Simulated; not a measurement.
# ZnIn (built on the sites of a database entry of YZn): cost and accuracy of phonon frequencies

Which level is worth its cost for the vibrations of ZnIn (built on the sites of a database entry of YZn)?

Main program and level: unnamed code; DFT PBEsol, scalar-relativistic, plane waves, PAW, in the first sound run; inputs show where later runs differ.

The structure was built from a prototype and need not be the compound's stable phase.

## Step 1: Starting point

The structure is cubic, space group Fm-3m (No. 225). Conventional cell: a = 5.027 Å, b = 5.027 Å, c = 5.027 Å, α = 90.00°, β = 90.00°, γ = 90.00°. Nearest to In lie 6 Zn at 2.51 Å. Nearest to Zn lie 6 In at 2.51 Å. Farther neighbours are not listed.

## Step 2: Coarse relaxation

The start is far from rest, so a relaxation with loose tolerances brings it close first.

Input file input.yaml:

```yaml
crystal:
  lattice:
    - [0.0, 2.51326, 2.51326]
    - [2.51326, 0.0, 2.51326]
    - [2.51326, 2.51326, 0.0]
  atoms:
    - { symbol: In, position: [0.0, 0.0, 0.0] }
    - { symbol: Zn, position: [0.5, 0.5, 0.5] }
kpoints:
  mp_grid: { grid: [8, 8, 8] }
hamiltonian:
  xc: pbesol
scf:
  occupations: { method: gaussian, width: 0.1 }
output:
  forces: true
  stress: true
  eigenvalues: true
relax:
  adjacent_minimum: "off"
  f_tol: 0.05
  max_steps: 80
  cell: { stress_tol: 0.5 }
```

Started as:

```console
dft run input.yaml --threads 8 --pin off --max-ram 14336MiB --backend cpu --events-out ev --progress --plain --runs-dir out
```

Numbers of over 12 decimals in the logs are rounded to 6 here.

The program printed:

```text
The last accepted step is kept in <dir> (removed where the run ends without a failure and the disk answers)
Engine: dft, aarch64-unknown-linux-gnu
Pseudopotentials: kind: paw
Pseudopotential: In, paw, valence charge 13, recommended cutoff 420 eV (normal), In.paw
Pseudopotential: Zn, paw, valence charge 12, recommended cutoff 420 eV (normal), Zn.paw
Functional definition: PBEsol
  exchange = pbesol_x
[...]
--- Relaxed structure (6 steps of the walk, 6 accepted, 2 SCFs on fresh bases) ---
  F+E_penalty+E_count = -8805.92896703 eV   max|allowed force component| = 1.593e-29 eV/Å   (the final SCF, on the basis selected at the relaxed cell)
  cell:  # Å, volume = 43.3277 Å³
    - [0, 2.787695, 2.787695]
    - [2.787695, 0, 2.787695]
    - [2.787695, 2.787695, 0]
  atoms:
    - { symbol: In, position: [0, 0, 0] }
    - { symbol: Zn, position: [0.5, 0.5, 0.5] }
[key lines of the parts left out:]
SCF converged after 4 iterations
Free energy (F): -8805.928967 eV
Fermi energy:    9.663394 eV
P = ⅓ Tr σ = 0.0901 GPa (0.901 kbar)
```

Wall time 2 s (8 threads of Arm Neoverse V2, shared host); peak memory 0.37 GiB.

Relaxation path:

| step | energy less that of the first step (eV) | largest force component (eV/Å) | pressure (GPa) | volume (Å³) |
| --- | --- | --- | --- | --- |
| 1 | 0.0000 | 0.0000 | 35.60 | 31.75 |
| 2 | -0.7033 | 0.0000 | 13.48 | 36.62 |
| 3 | -0.9002 | 0.0000 | 4.23 | 40.39 |
| 4 | -0.9298 | 0.0000 | 0.85 | 42.38 |
| 5 | -0.9309 | 0.0000 | -0.02 | 42.98 |
| 6* | -0.9438 | 0.0000 | 0.50 | 42.98 |
| 7 | -0.9443 | 0.0000 | 0.09 | 43.33 |
| 8* | -0.9444 | 0.0000 | 0.09 | 43.33 |

Relaxation steps marked * repeat the geometry before them on a plane-wave basis chosen anew for their cell, so energy and pressure can jump there.

Forces are held to the 48 operations that the run works with; a distortion that breaks them can't arise in this run.

| conventional cell, symmetrised | before | after | change |
| --- | --- | --- | --- |
| a (Å) | 5.027 | 5.575 | +10.9 % |
| b (Å) | 5.027 | 5.575 | +10.9 % |
| c (Å) | 5.027 | 5.575 | +10.9 % |
| volume (Å³/atom) | 15.87 | 21.66 | +36.5 % |

Final coordinates:

```
In Zn
1.0
     0.00000    2.78770    2.78770
     2.78770    0.00000    2.78770
     2.78770    2.78770    0.00000
In Zn
1 1
Direct
  0.00000 0.00000 0.00000
  0.50000 0.50000 0.50000
```

Numbers from this step:

```yaml
pressure: 0.09014 GPa
volume_per_atom: 21.66 Å³
gap_on_the_k_mesh: 0 eV
```

In this step the volume went from 15.87 to 21.66 Å³/atom.

## Step 3: Relaxation

The cell and atoms are relaxed, since residual forces and stress would shift the frequencies.

input.yaml, the sections that differ from step 2:

```yaml
crystal:
  lattice:
    - [0.0, 2.7876953275, 2.7876953275]
    - [2.7876953275, 0.0, 2.7876953275]
    - [2.7876953275, 2.7876953275, 0.0]
  atoms:
    - { symbol: In, position: [0.0, 0.0, 0.0] }
    - { symbol: Zn, position: [0.5, 0.5, 0.5] }
kpoints:
  mp_grid: { grid: [14, 14, 14] }
relax:
  adjacent_minimum: "off"
  f_tol: 0.005
  max_steps: 80
  cell: { stress_tol: 0.05 }
# hamiltonian, scf, output: as in step 2
```

The program printed:

```text
[...]
Crystal: 2 atoms, lattice volume = 43.328 Å³
Basis set: ecut = 420 eV, 869 PW (Γ), exchange–correlation on 54×54×54 points (8 copies of the dense FFT grid, shifted against one another)
Bands: 17, of which v1, the nominal top of the filled ones, is band 13 counted from 1 (12 counted from 0)
Symmetry: 48 space group operations
[...]
k-points: 104 of 2744
[...]
k-point 103: bands = [... 9 lower, 2.2601, 5.7195, 6.5504, 7.0458, 7.7513, 15.1693, 17.3380, 17.5510]
--- Relaxed structure (3 steps of the walk, 3 accepted, 1 SCFs on fresh bases) ---
[...]
cell:  # Å, volume = 43.6738 Å³
    - [0, 2.795097, 2.795097]
    - [2.795097, 0, 2.795097]
    - [2.795097, 2.795097, 0]
  atoms:
    - { symbol: In, position: [0, 0, 0] }
    - { symbol: Zn, position: [0.5, 0.5, 0.5] }
[key lines of the parts left out:]
SCF converged after 6 iterations
Free energy (F): -8805.915111 eV
Fermi energy:    9.431264 eV
P = ⅓ Tr σ = -0.0010 GPa (-0.010 kbar)
```

It took 2.4 s on 8 threads; peak memory 0.45 GiB.

Relaxation path:

| step | energy less that of the first step (eV) | largest force component (eV/Å) | pressure (GPa) | volume (Å³) |
| --- | --- | --- | --- | --- |
| 1 | 0.0000 | 0.0000 | 0.39 | 43.33 |
| 2 | -0.0003 | 0.0000 | -0.07 | 43.74 |
| 3 | -0.0003 | 0.0000 | 0.00 | 43.67 |
| 4* | -0.0004 | 0.0000 | 0.00 | 43.67 |

Relaxation steps marked * repeat the geometry before them on a plane-wave basis chosen anew for their cell, so energy and pressure can jump there.

The run keeps the 48 symmetry operations that it works with, so distortions that break them were not tested.

| conventional cell, symmetrised | before | after | change |
| --- | --- | --- | --- |
| a (Å) | 5.575 | 5.590 | +0.3 % |
| b (Å) | 5.575 | 5.590 | +0.3 % |
| c (Å) | 5.575 | 5.590 | +0.3 % |
| volume (Å³/atom) | 21.66 | 21.84 | +0.8 % |

Final coordinates:

```xyz
2
Lattice="0.0000 2.7951 2.7951 2.7951 0.0000 2.7951 2.7951 2.7951 0.0000" Properties=species:S:1:pos:R:3 pbc="T T T"
In    0.0000    0.0000    0.0000
Zn    2.7951    2.7951    2.7951
```

This step gave:

| Item | Value |
| --- | --- |
| pressure | -0.001027 GPa |
| volume per atom | 21.84 Å³ |

In this step the volume went from 21.66 to 21.84 Å³/atom.

## Step 4: Tight relaxation

Phonons need a cell at rest on their own settings, so the relaxation is repeated with tight tolerances on forces and stress on the k mesh and occupations of the first response run.

Input file input.yaml:

```yaml
crystal:
  lattice:
    - [0.0, 2.7950970052, 2.7950970052]
    - [2.7950970052, 0.0, 2.7950970052]
    - [2.7950970052, 2.7950970052, 0.0]
  atoms:
    - { symbol: In, position: [0.0, 0.0, 0.0] }
    - { symbol: Zn, position: [0.5, 0.5, 0.5] }
kpoints:
  mp_grid: { grid: [16, 16, 16] }
hamiltonian:
  xc: pbesol
scf:
  occupations: { method: methfessel_paxton, width: 0.2 }
output:
  forces: true
  stress: true
  eigenvalues: true
relax:
  adjacent_minimum: "off"
  f_tol: 0.001
  max_steps: 60
  cell: { stress_tol: 0.01 }
```

The program printed:

```text
[...]
Crystal: 2 atoms, lattice volume = 43.674 Å³
Basis set: ecut = 420 eV, 869 PW (Γ), exchange–correlation on 54×54×54 points (8 copies of the dense FFT grid, shifted against one another)
Bands: 17, of which v1, the nominal top of the filled ones, is band 13 counted from 1 (12 counted from 0)
Symmetry: 48 space group operations
[...]
k-points: 145 of 4096
[...]
k-point 144: bands = [... 9 lower, 2.2595, 5.8217, 6.3917, 7.3831, 7.3831, 16.1490, 16.3246, 18.4382]
--- Relaxed structure (1 steps of the walk, 1 accepted, 1 SCFs on fresh bases) ---
[...]
cell:  # Å, volume = 43.6738 Å³
    - [0.0, 2.7950970052, 2.7950970052]
    - [2.7950970052, 0.0, 2.7950970052]
    - [2.7950970052, 2.7950970052, 0.0]
  atoms:
    - { symbol: In, position: [0.0, 0.0, 0.0] }
    - { symbol: Zn, position: [0.500000, 0.500000, 0.500000] }
[key lines of the parts left out:]
SCF converged after 6 iterations
Free energy (F): -8805.914145 eV
Fermi energy:    9.453415 eV
P = ⅓ Tr σ = -0.0066 GPa (-0.066 kbar)
```

The job ended after 1.9 s (8 threads; peak memory 0.46 GiB; 12 s of CPU time).

Little changed from the start: no atom moved by 0.005 Å and no cell edge by 0.1 %.

Numbers from this step:

* pressure: -0.006612 GPa

The forces vanish by symmetry and the pressure is -0.007 GPa, within the tolerances set. The cell now holds 21.84 Å³/atom.

## Step 5: Phonons at this level, cutoff 420 eV, level PBEsol, PAW

Phonons at the base level, against which the other rungs are read.

input.yaml, the sections that differ from step 4:

```yaml
output:
  eigenvalues: true
phonons:
  method: dfpt
  qmesh: [2, 2, 2]
  temperatures: { t_max: 1000, t_step: 50 }
  qpath:
    path:
      - [[0.0, 0.0, 0.0], [0.5, 0.0, 0.5], [0.625, 0.25, 0.625]]
      - [[0.375, 0.375, 0.75], [0.0, 0.0, 0.0], [0.5, 0.5, 0.5], [0.5, 0.25, 0.75], [0.5, 0.0, 0.5]]
    npoints: 10
# crystal, kpoints, hamiltonian, scf: as in step 4
# relax: removed
```

The program printed:

```text
[...]
Crystal: 2 atoms, lattice volume = 43.674 Å³
Basis set: ecut = 420 eV, 869 PW (Γ), exchange–correlation on 54×54×54 points (8 copies of the dense FFT grid, shifted against one another)
Bands: 17, of which v1, the nominal top of the filled ones, is band 13 counted from 1 (12 counted from 0)
Symmetry: 48 space group operations
k-points: 145 of 4096
[...]
SCF iter   1: F=—  HF=-8805.917078 eV  |F-HF|=—  |Δ(HF+E_count)|=         —  Δρ=3.18e-3  dr2=3.22e-3  ethr=1.77e-3  ⟨swp⟩=4.9  Hψ=11620  notcnv=0
[...]
SCF iter  10: F=-8805.914145 eV  HF=-8805.914145 eV  |F-HF|=1.82e-12  |Δ(HF+E_count)|=  1.09e-11  S|Δr|=    0.00e0  Δρ=8.87e-8  dr2=2.80e-12  ethr=1.00e-12  ⟨swp⟩=6.4  Hψ=11042  notcnv=0
SCF 1 converged in 10 iterations: F = -8805.914145 eV  dr2 = 2.80e-12
[...]
phonons: the bands overlap, so this run is a metal and interpolates without the dipole-dipole term. If the crystal is really an insulator or semiconductor, its LO-TO splitting is missing
NSCF: frozen V_eff on 145 k-points
WARN: eigensolver did not converge in 8 slots of this pass, the one above among them; of largest residual over every band (k=38): 1 band(s) unlocked (lowest unlocked band 16, counted from 0; max residual 2.90e-4 eV among the unlocked bands, 2.90e-4 eV over every band); of lowest unlocked band (k=38): band 16
[...]
DFPT response loops at q = (0, 0, 0) (fractional): preconditioner auto → Kerker (q_TF=auto, 2.486 Å⁻¹) (partly filled bands, converged f_vac=0.000); β = 1.00, the filter's whole step (`scf.mixing.beta` (0.50) is not read by the response loops under this deck's `scf.mixing.preconditioner`; to damp them name `kerker` or `kerker_dos`, under which they read `scf.mixing.beta`, and type it under 1.00, their step now; both keys bind the ground state too); Broyden in place of MSR1
[...]
SCF converged after 10 iterations
[...]
Free energy (F): -8805.914145 eV
[...]
Internal energy: -8805.915011 eV  (E = F + TS)
E sigma→0 (E₀):  -8805.914362 eV
Entropy (-TS):   0.000866 eV (0.433 meV/atom)
Fermi energy:    9.453415 eV
[...]
--- Band table (eV; the first three rows and the last of 145) ---
  k-point 0: bands = [... 9 lower, 2.2161, 2.2161, 13.1138, 13.1138, 13.1138, 15.8699, 18.1687, 18.3052]
  k-point 1: bands = [... 9 lower, 2.2105, 2.2105, 12.4972, 13.1072, 13.1072, 16.2287, 17.5851, 18.4194]
  k-point 2: bands = [... 9 lower, 2.1995, 2.1995, 11.2640, 13.0961, 13.0961, 16.3484, 17.8265, 18.0212]
  k-point 144: bands = [... 9 lower, 2.2595, 5.8217, 6.3917, 7.3831, 7.3831, 16.1490, 16.3246, 18.4382]
--- Phonons (Γ-DFPT): 2 representative perturbations + reference (Σ response iterations 7) ---
  ASR residual: 3.096e-5 → 0.000e0 eV/Å²; symmetrization residual: 5.597e-6 eV/Å²
  ASR residual per site (eV/Å²): 3.01e-5 3.10e-5
  Γ frequencies (cm⁻¹): 0.00 0.00 0.00 137.79 137.79 137.79
--- Phonons (arbitrary-q DFPT): 3 irreducible q on the 2×2×2 mesh ---
  q = [0.0000, 0.0000, 0.0000] (star 1, of the zone-centre solve; hermiticity 3.85e-6, symmetrization 6.16e-12): -0.00 0.00 0.00 137.79 137.79 137.79
  q = [0.0000, 0.0000, -0.5000] (star 4, 2 solved perturbations on 1098 of 4096 k-point pairs; hermiticity 3.34e-13, symmetrization 1.62e-12): 78.72 78.72 83.40 102.27 102.27 105.71
  q = [0.0000, -0.5000, -0.5000] (star 3, 4 solved perturbations in 1940 linear systems a pass and spin channel, the states on 621 of 4096 k-point pairs; hermiticity 1.10e-6, symmetrization 3.76e-13): -37.33 -24.19 -24.19 148.66 148.66 163.11
  sum rule: each row above includes the acoustic sum rule's correction from the zone centre's row sums; it moved no ω² by more than (0.36 cm⁻¹)²
  mesh force constants: q→R imaginary residual 7.81e-17; ASR residual 3.096e-5 → 0.000e0 eV/Å²; symmetrization residual 3.109e-15 eV/Å²
  interpolated dispersion: 62 rows × 6 modes
  density of states and harmonic sums: on the 20×20×20 q-mesh, interpolated from the force constants of a 2×2×2 supercell (no non-analytic term)
  largest difference from the sums on the solved wave vectors: F 1.53e-1 eV, S 1.93e-4 and C_V 4.13e-5 eV/K
  zero-point energy: 0.031233 eV/cell   skipped modes (ω ≤ 0): 274, of them read as no rigid motion or as one in doubt: 271 (1.037e0 modes/cell left out, lowest -46.76 cm⁻¹)   left out of the sums: 1.73e-1 of the cell's modes: C_V's classical limit lies that fraction below 3 k_B per atom; for a crystal, a wire or a layer, F and S can be off by more, and a phonons.interpolated_qmesh denser along its periods is the remedy for the sampling
```

The job ended after 48 s (8 threads; peak memory 2.3 GiB).

In the SCF lines HF is the Harris–Foulkes energy and dr2 the Hartree energy of the density residual, in eV; the loop may stop once dr2 is under the threshold and the program's other checks hold. Hψ counts applications of the Hamiltonian.

Numbers from this step:

* sum-rule residual before enforcement: 3.10e-5 eV/Å²
* lowest frequency on the path: -46.76 cm⁻¹
* point group: m-3m
* highest frequency on the path or at a solved wavevector: 163.1 cm⁻¹
* highest optical mode at the zone centre (no LO-TO term): 137.8 cm⁻¹
* lowest optical zone-centre mode: 137.8 cm⁻¹
* lowest mode on the q mesh (acoustic modes at Γ apart): -37.33 cm⁻¹

Patterns of degenerate modes are one choice out of their space. Modes at Γ, with each element's share of the kinetic energy:

| mode | frequency (cm⁻¹) | symmetry | In % | Zn % |
| --- | --- | --- | --- | --- |
| 1 | 0.0 | acoustic | 64 | 36 |
| 2 | 0.0 | acoustic | 64 | 36 |
| 3 | 0.0 | acoustic | 64 | 36 |
| 4 | 137.8 | T1u | 36 | 64 |
| 5 | 137.8 | T1u | 36 | 64 |
| 6 | 137.8 | T1u | 36 | 64 |

Displacements in mode 5 (137.8 cm⁻¹), the largest set to 1:
```
In1  0.00 -0.57 -0.27
Zn2  0.00  1.00  0.48
```

Interpolated from a 2×2×2 q mesh, rough between the solved points. The phonon branches at the labelled points (cm⁻¹):

| point | branch 1 | branch 2 | branch 3 | branch 4 | branch 5 | branch 6 |
| --- | --- | --- | --- | --- | --- | --- |
| Γ | 0 | 0 | 0 | 138 | 138 | 138 |
| halfway | -32 | -32 | 83 | 117 | 140 | 140 |
| X | -37 | -24 | -24 | 149 | 149 | 163 |
| halfway | -39 | -7 | 4 | 146 | 146 | 161 |
| U | -44 | 39 | 42 | 136 | 137 | 156 |
| jump to K | -44 | 39 | 42 | 136 | 137 | 156 |
| halfway | -40 | 73 | 76 | 112 | 114 | 140 |
| Γ | 0 | 0 | 0 | 138 | 138 | 138 |
| halfway | 46 | 46 | 50 | 125 | 125 | 127 |
| L | 79 | 79 | 83 | 102 | 102 | 106 |
| halfway | 26 | 27 | 84 | 108 | 137 | 137 |
| W | -42 | -42 | 86 | 112 | 153 | 153 |
| halfway | -40 | -33 | 46 | 136 | 150 | 160 |
| X | -37 | -24 | -24 | 149 | 149 | 163 |

The phonon branches as a text plot (rows in cm⁻¹):

```
    159 |         *********                                ******
    150 |         ******   **                           *********
    141 |*********     ****  ************             **      *
    132 | **    *         **      ****   ***         *       *
    124 |   *               *    ***        **      *       *
    115 |    ***             ** *             **   *     ***
    106 |                    ***               **********
     98 |
     89 |                      *                        ***
     80 |    ***             ****               ********   *
     71 |   *               *   *             **  *         *
     63 |       *                *           **    *
     54 |                  *                **      *        *
     45 |  *     *        *       **        *        *
     36 |                **         *      *                  *
     28 | *             *           *     *           *
     19 |               *            *   *
     10 |         **                    *
      1 |*             *              **
     -7 | *            *             *                         *
    -16 |  *                        *                  *
    -25 |   ***   *****           **                    *      **
    -34 |      ***  ***          *                      *   *****
    -42 |              **********                        ******
         Γ           X  U|K            Γ         L        W     X
```

Acoustic zeros apart, the lowest mode solved is imaginary, 37.3i cm⁻¹, so the energy falls along it.

## Step 6: Relaxation at the next level, cutoff 420 eV, level LDA, PAW

LDA is the simplest rung. It overbinds, so a smaller cell is to be expected. The cell is relaxed at this level first, starting from the base cell; the level goes from PBEsol, PAW to LDA, PAW.

This step: DFT LDA, scalar-relativistic, plane waves, PAW.

input.yaml, the sections that differ from step 5:

```yaml
hamiltonian:
  xc: lda
output:
  forces: true
  stress: true
  eigenvalues: true
relax:
  adjacent_minimum: "off"
  f_tol: 0.001
  max_steps: 60
  cell: { stress_tol: 0.01 }
# crystal, kpoints, scf: as in step 5
# phonons: removed
```

The program printed:

```text
[...]
Crystal: 2 atoms, lattice volume = 43.674 Å³
Basis set: ecut = 420 eV, 869 PW (Γ)
Bands: 17, of which v1, the nominal top of the filled ones, is band 13 counted from 1 (12 counted from 0)
Symmetry: 48 space group operations
[...]
k-points: 145 of 4096
[...]
k-point 144: bands = [... 9 lower, 2.5096, 6.1863, 6.7376, 7.7045, 7.7045, 16.8060, 16.9759, 19.1319]
--- Relaxed structure (4 steps of the walk, 4 accepted, 1 SCFs on fresh bases) ---
[...]
cell:  # Å, volume = 41.7412 Å³
    - [0, 2.753246, 2.753246]
    - [2.753246, 0, 2.753246]
    - [2.753246, 2.753246, 0]
  atoms:
    - { symbol: In, position: [0, 0, 0] }
    - { symbol: Zn, position: [0.5, 0.5, 0.5] }
[key lines of the parts left out:]
SCF converged after 8 iterations
Free energy (F): -8703.037019 eV
Fermi energy:    9.857400 eV
P = ⅓ Tr σ = -0.0055 GPa (-0.055 kbar)
```

Elapsed: 3.9 s, on 8 threads; peak memory 0.47 GiB.

Relaxation path:

| step | energy less that of the first step (eV) | largest force component (eV/Å) | pressure (GPa) | volume (Å³) |
| --- | --- | --- | --- | --- |
| 1 | 0.0000 | 0.0000 | -2.23 | 43.67 |
| 2 | -0.0137 | 0.0000 | 0.62 | 41.29 |
| 3 | -0.0145 | 0.0000 | -0.06 | 41.79 |
| 4 | -0.0145 | 0.0000 | 0.00 | 41.74 |
| 5* | -0.0142 | 0.0000 | -0.01 | 41.74 |

Relaxation steps marked * repeat the geometry before them on a plane-wave basis chosen anew for their cell, so energy and pressure can jump there.

Forces are held to the 48 operations that the run works with; a distortion that breaks them can't arise in this run.

| conventional cell, symmetrised | before | after | change |
| --- | --- | --- | --- |
| a (Å) | 5.590 | 5.506 | -1.5 % |
| b (Å) | 5.590 | 5.506 | -1.5 % |
| c (Å) | 5.590 | 5.506 | -1.5 % |
| volume (Å³/atom) | 21.84 | 20.87 | -4.4 % |

Final coordinates:

```cif
data_structure
_symmetry_space_group_name_H-M 'P 1'
_symmetry_Int_Tables_number 1
_cell_length_a 3.8937
_cell_length_b 3.8937
_cell_length_c 3.8937
_cell_angle_alpha 60.000
_cell_angle_beta 60.000
_cell_angle_gamma 60.000
_cell_volume 41.74
loop_
_atom_site_label
_atom_site_type_symbol
_atom_site_fract_x
_atom_site_fract_y
_atom_site_fract_z
_atom_site_occupancy
In1 In 0.00000 0.00000 0.00000 1
Zn2 Zn 0.50000 0.50000 0.50000 1
```

Numbers from this step:

| Item | Value |
| --- | --- |
| pressure | -0.005504 GPa |
| volume per atom | 20.87 Å³ |

The volume is 20.87 Å³/atom, -4.4 % against the base level.

[end of part 1 of 3]

[Logs are printed without paths, hosts, clocks, repeated set-up lines and the standing remarks that a program may print on its own settings, such as how far it seeks lower states.]

[Hosts, paths, dates, database ids (printed as entryN), source tags and the programs' standing remarks are cut or masked in the printed files.]
